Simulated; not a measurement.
```xyz
11
Lattice="4.764 0.000 0.000 -0.794 4.698 0.000 0.000 0.000 23.575" Properties=species:S:1:pos:R:3 subject="Simulated STM of Pd(531)" method="plane-wave DFT, PBEsol, built-in PAW; Tersoff-Hamann images (and 1 further level or step)" program="unnamed code" settings_of_one_run="cutoff 420 eV, 14×14×1 k-mesh, Fermi-Dirac occupations, smearing width 0.05 eV, surface Pd(531), biases (-0.3, -1, -2, 0.3, 1, 2) V, heights (3.5) Å, PAW set soft 2" cost="4 runs, 13 min in all on 4 threads of Arm Neoverse V2, shared host (the runs of this entry)" notes="The program’s warnings: xc potential rough in thin density. The in-plane cell was held at the value typed in, not relaxed. Spin-orbit coupling is left out, which matters for the bands of elements this heavy." work_function="4.85 eV" filled_states_sample_bias_minus_0p3_v_setpoint_the_mean_density_at_3p5_a="corrugation 0.73 Å, highest over Pd" filled_states_sample_bias_minus_1_v_setpoint_the_mean_density_at_3p5_a="corrugation 0.57 Å, highest over Pd" filled_states_sample_bias_minus_2_v_setpoint_the_mean_density_at_3p5_a="corrugation 0.51 Å, highest over Pd" empty_states_sample_bias_plus_0p3_v_setpoint_the_mean_density_at_3p5_a="corrugation 0.50 Å, highest over Pd" empty_states_sample_bias_plus_1_v_setpoint_the_mean_density_at_3p5_a="corrugation 0.51 Å, highest over Pd" empty_states_sample_bias_plus_2_v_setpoint_the_mean_density_at_3p5_a="corrugation 0.46 Å, highest over Pd"
Pd    3.176    2.953    8.500
Pd    0.000    0.805    9.158
Pd    0.794    3.355    9.815
Pd    2.376    1.188   10.365
Pd    3.153    3.736   11.085
Pd   -0.030    1.595   11.736
Pd    0.770    4.183   12.355
Pd    2.348    2.053   13.068
Pd    3.111    4.565   13.734
Pd   -0.042    2.422   14.292
Pd    1.513    0.256   14.854
```

[Logs are printed without paths, hosts, clocks, repeated set-up lines and the standing remarks that a program may print on its own settings, such as how far it seeks lower states.]

[Hosts, paths, dates, database ids (printed as entryN), source tags and the programs' standing remarks are cut or masked in the printed files.]
